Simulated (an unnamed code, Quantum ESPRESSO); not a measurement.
# Band edges of 1T-PdTe2, 1 layer under strain, part 3 of 3

How do the band edges of 1T-PdTe2, 1 layer move against the vacuum when the sheet is stretched?

Quantum ESPRESSO 7.5; plane-wave DFT, PBE, GBRV ultrasoft pseudopotentials; geometry by the unnamed code with PAW datasets.

So far: Starting point; Geometry from the unnamed code; The script; The script: PBE, SSSP efficiency.

### 5. Running the series, with maxstep = 4

Another try, with an input changed as a hurried user might.

Level of this step: plane-wave DFT, PBE, GBRV ultrasoft pseudopotentials (Quantum ESPRESSO 7.5).

The input, run.py:

```python
import json
import numpy as np
from ase import Atoms
from ase.calculators.espresso import Espresso, EspressoProfile

profile = EspressoProfile(command='mpirun -n 4 pw.x -nk 4', pseudo_dir='../pseudo')
pseudopotentials = {'Pd': 'pd_pbe_v1.4.uspp.F.UPF', 'Te': 'te_pbe_v1.uspp.F.UPF'}
system = {'ecutwfc': 40, 'ecutrho': 200, 'occupations': 'smearing', 'smearing': 'fd', 'degauss': 0.002}


def calculator(name, kpts, **extra):
    data = dict(control=dict(tprnfor=True, verbosity='high', disk_io='none'),
                system=system | extra,
                electrons=dict(conv_thr=1e-09, mixing_beta=0.4, mixing_mode='plain',
                               electron_maxstep=4))
    return Espresso(profile=profile, directory=name, pseudopotentials=pseudopotentials, kpts=kpts, input_data=data)


def centre(atoms):
    z = atoms.positions[:, 2]
    atoms.positions[:, 2] -= (z.max() + z.min()) / 2  # ESM wants the slab about z = 0
    return atoms

sheet = Atoms(
    ['Te', 'Pd', 'Te'],
    scaled_positions=[
        [0.6666666667, 0.3333333333, 0.4214107182],
        [0.0000000000, 0.0000000000, 0.5000000101],
        [0.3333333333, 0.6666666667, 0.5785892717]],
    cell=[
        [4.030832527761, 0.000000000000, 0.000000000000],
        [-2.015416263881, 3.490803367442, 0.000000000000],
        [0.000000000000, 0.000000000000, 17.540997966700]],
    pbc=True)

rows = []
for strain in [-0.03, -0.015, 0.0]:
    atoms = sheet.copy()
    atoms.set_cell(sheet.cell.array * [[1 + strain], [1 + strain], [1]], scale_atoms=True)
    atoms = centre(atoms)
    atoms.calc = calculator(f's{strain:+.3f}', (12, 12, 1), assume_isolated='esm', esm_bc='bc1', nbnd=18)
    energy = atoms.get_potential_energy()
    levels = np.array([atoms.calc.get_eigenvalues(kpt=i) for i in range(len(atoms.calc.get_ibz_k_points()))])
    top, bottom = levels[:, 13].max(), levels[:, 14].min()
    direct = (levels[:, 14] - levels[:, 13]).min()
    rows.append([strain, energy, top, bottom, direct])
    print(f'strain {strain:+.3f}: E = {energy:.5f} eV, valence top {top:.3f}, conduction bottom {bottom:.3f}, '
          f'gap {bottom - top:.3f}, least direct gap {direct:.3f} eV')

x, energy, top, bottom, direct = np.array(rows).T
area = np.linalg.norm(np.cross(*sheet.cell[:2]))
stiffness = np.polyfit(x, energy, 2)[0] / area * 16.0218  # C11 + C12, heights clamped
print(f'valence and conduction edges move by {np.polyfit(x, top, 1)[0]:.2f} and {np.polyfit(x, bottom, 1)[0]:.2f} eV per unit biaxial strain')
print(f'C11 + C12 with clamped heights: {stiffness:.1f} N/m')
json.dump(dict(rows=rows, stiffness=stiffness), open('result.json', 'w'))
```

Started as:

```bash
$ OMP_NUM_THREADS=1 python run.py
```

The program printed:

```text
AssertionError: ((2, 0), 19)
```

The input that ASE wrote for the run that failed, and its log:

```
&CONTROL
   verbosity        = 'high'
   tprnfor          = .true.
   disk_io          = 'none'
   pseudo_dir       = '../pseudo'
/
&SYSTEM
   nbnd             = 18
   ecutwfc          = 40
   ecutrho          = 200
   occupations      = 'smearing'
   degauss          = 0.002
   smearing         = 'fd'
   assume_isolated  = 'esm'
   esm_bc           = 'bc1'
   ntyp             = 2
   nat              = 3
   ibrav            = 0
/
&ELECTRONS
   electron_maxstep = 4
   conv_thr         = 1e-09
   mixing_mode      = 'plain'
   mixing_beta      = 0.4
/
&IONS
/
&CELL
/
&FCP
/
&RISM
/
ATOMIC_SPECIES
Te 127.6 te_pbe_v1.uspp.F.UPF
Pd 106.42 pd_pbe_v1.4.uspp.F.UPF

K_POINTS automatic
12 12 1  0 0 0

CELL_PARAMETERS angstrom
3.90990755192817 0.00000000000000 0.00000000000000
-1.95495377596457 3.38607926641874 0.00000000000000
0.00000000000000 0.00000000000000 17.54099796670000

ATOMIC_POSITIONS angstrom
Te 1.9549537762 1.1286930887 -1.3785343437  
Pd 0.0000000000 0.0000000000 0.0000002657  
Te -0.0000000002 2.2573861777 1.3785343437
```

```text
Program PWSCF v.7.5 starts
[citation notice left out]

     Parallel version (MPI & OpenMP), running on       4 processor cores
     Number of MPI processes:                 4
     Threads/MPI process:                     1

     MPI processes distributed on     1 nodes
[... 1 line left out ...]

Warning: card &CELL ignored
Warning: card &FCP ignored
Warning: card &RISM ignored

     Current dimensions of program PWSCF are:
     Max number of different atomic species (ntypx) = 10
     Max number of k-points (npk) =  40000
     Max angular momentum in pseudopotentials (lmaxx) =  4
     Message from routine setup:
     using ibrav=0 with symmetry is DISCOURAGED, use correct ibrav instead

     K-points division:     npool     =       4
     Subspace diagonalization in iterative solution of the eigenvalue problem:
     a serial algorithm will be used

     G-vector sticks info
     --------------------
     sticks:   dense  smooth     PW     G-vecs:    dense   smooth      PW
     Sum         745     595    187                74861    53599    8587

     Using Slab Decomposition

     bravais-lattice index     =            0
     lattice parameter (alat)  =       7.3887  a.u.
     unit-cell volume          =    1567.1642 (a.u.)^3
     number of atoms/cell      =            3
     number of atomic types    =            2
     number of electrons       =        28.00
     number of Kohn-Sham states=           18
     kinetic-energy cutoff     =      40.0000  Ry
     charge density cutoff     =     200.0000  Ry
     scf convergence threshold =      1.0E-09
     mixing beta               =       0.4000
     number of iterations used =            8  plain     mixing
     Exchange-correlation=  SLA  PW   PBX  PBC
                           (   1   4   3   4   0   0   0)

     Effective Screening Medium Method
     =================================
     Boundary Conditions: Vacuum-Slab-Vacuum
     total charge in unit cell        =   0.0000
     grid points for fit at edges     =        4

[... 10 lines left out ...]
     PseudoPot. # 1 for Te read from file:
     ../pseudo/te_pbe_v1.uspp.F.UPF
     Pseudo is Ultrasoft + core correction, Zval =  6.0
     Generated by new atomic code, or converted to UPF format
     Using radial grid of  891 points,  5 beta functions with:
                l(1) =   0
                l(2) =   0
                l(3) =   1
                l(4) =   1
                l(5) =   2
     Q(r) pseudized with  6 coefficients,  rinner =    1.800   1.800   1.800
                                                       1.800   1.800

     PseudoPot. # 2 for Pd read from file:
     ../pseudo/pd_pbe_v1.4.uspp.F.UPF
     Pseudo is Ultrasoft + core correction, Zval = 16.0
     Generated by new atomic code, or converted to UPF format
     Using radial grid of  887 points,  6 beta functions with:
                l(1) =   0
                l(2) =   0
[... 227 lines left out ...]

     Initial potential from superposition of free atoms

     starting charge      27.4996, renormalised to      28.0000

     negative rho (up, down):  7.875E-02 0.000E+00
     Starting wfcs are   20 randomized atomic wfcs

     Self-consistent Calculation

     iteration #  1     ecut=    40.00 Ry     beta= 0.40
     Davidson diagonalization with overlap

[... 1 line left out ...]
------------------
     ethr =  1.00E-02,  avg # of iterations =  8.2

     negative rho (up, down):  7.855E-02 0.000E+00

     total energy              =    -250.75796918 Ry
     estimated scf accuracy    <       2.22998604 Ry

     iteration #  2     ecut=    40.00 Ry     beta= 0.40
[... 1 line left out ...]

[... 1 line left out ...]
------------------
[... 1 line left out ...]

     negative rho (up, down):  7.968E-02 0.000E+00

[... 1 line left out ...]

     total energy              =    -251.61877510 Ry
     estimated scf accuracy    <       1.18948401 Ry

     iteration #  3     ecut=    40.00 Ry     beta= 0.40
[... 1 line left out ...]

[... 1 line left out ...]
------------------
[... 1 line left out ...]

     negative rho (up, down):  8.112E-02 0.000E+00

[... 1 line left out ...]

     total energy              =    -251.66740893 Ry
     estimated scf accuracy    <       0.13866878 Ry

     iteration #  4     ecut=    40.00 Ry     beta= 0.40
[... 1 line left out ...]

[... 1 line left out ...]
------------------
     c_bands:  1 eigenvalues not converged
[... 1 line left out ...]

     negative rho (up, down):  8.265E-02 0.000E+00

[... 1 line left out ...]

     total energy              =    -251.71422092 Ry
     estimated scf accuracy    <       0.05673858 Ry

     End of self-consistent calculation

     convergence NOT achieved after   4 iterations: stopping
     Message from routine punch:
     Nothing written, as per user request (disk_io='none')

[... 1 line left out ...]

[... 1 line left out ...]

[... 1 line left out ...]

[... 3 lines left out ...]

[... 1 line left out ...]

[... 2 lines left out ...]

[... 1 line left out ...]

[... 1 line left out ...]

=------------------------------------------------------------------------------=
   JOB DONE.
=------------------------------------------------------------------------------=
```

The run stopped without converging, so none of its numbers is a property of the system.

The fault put into the input: too few SCF iterations (maxstep = 4).

More iterations help only where the error still falls; otherwise the mixing, the start or the set-up has to change.

### 6. Worked from the printed numbers

Under equal strain ε in the plane, E = A (C11 + C12) ε². From the points at ±1.5 %: d²E/dε² = (37.65 + 8.21 − 2 × 0.00) meV / 0.015² = 204 eV, and 204/(2 × 14.071 Å²) × 16.02 = 116 N/m.

### 7. What came out

| Item | Value |
| --- | --- |
| C11 + C12, heights clamped, PBE, GBRV ultrasoft | 116 N/m |
| gap on the mesh at zero strain, PBE, GBRV ultrasoft | 0.32 eV |
| valence top below the vacuum at zero strain, PBE, GBRV ultrasoft | 4.65 eV |
| shift of the valence top per unit biaxial strain, PBE, GBRV ultrasoft | -6.5 eV |
| C11 + C12, heights clamped, PBE, SSSP efficiency | 116 N/m |
| gap on the mesh at zero strain, PBE, SSSP efficiency | 0.32 eV |
| valence top below the vacuum at zero strain, PBE, SSSP efficiency | 4.65 eV |
| shift of the valence top per unit biaxial strain, PBE, SSSP efficiency | -6.5 eV |

The sheet's biaxial stiffness comes to 116 N/m and its gap at zero strain to 0.32 eV (PBE, GBRV ultrasoft). From −3 % to +3 % the gap on the mesh goes from 0.10 to 0.39 eV; it is indirect at every strain. The conduction bottom bends along the series, so the script's straight-line slope describes it poorly. Heights are clamped under strain, which makes a sheet with several atomic planes too stiff. Zero strain is the PBE cell; under PBE the energy is lowest near +0.6 %, so its stiffness is taken away from its own minimum. Semilocal gaps are too small. Spin-orbit coupling is left out; depending on the atoms that carry the levels of interest, it can split and shift them by tens to hundreds of meV.

[Logs are printed without paths, hosts, clocks, repeated set-up lines and the standing remarks that a program may print on its own settings, such as how far it seeks lower states.]

[Hosts, paths, dates, database ids (printed as entryN), source tags and the programs' standing remarks are cut or masked in the printed files.]

[Maps of the electrostatic potential energy from the unnamed code leave out the sawtooth potential of an applied field or a dipole correction, so their vacuum need not be flat; planar profiles and work functions include it.]
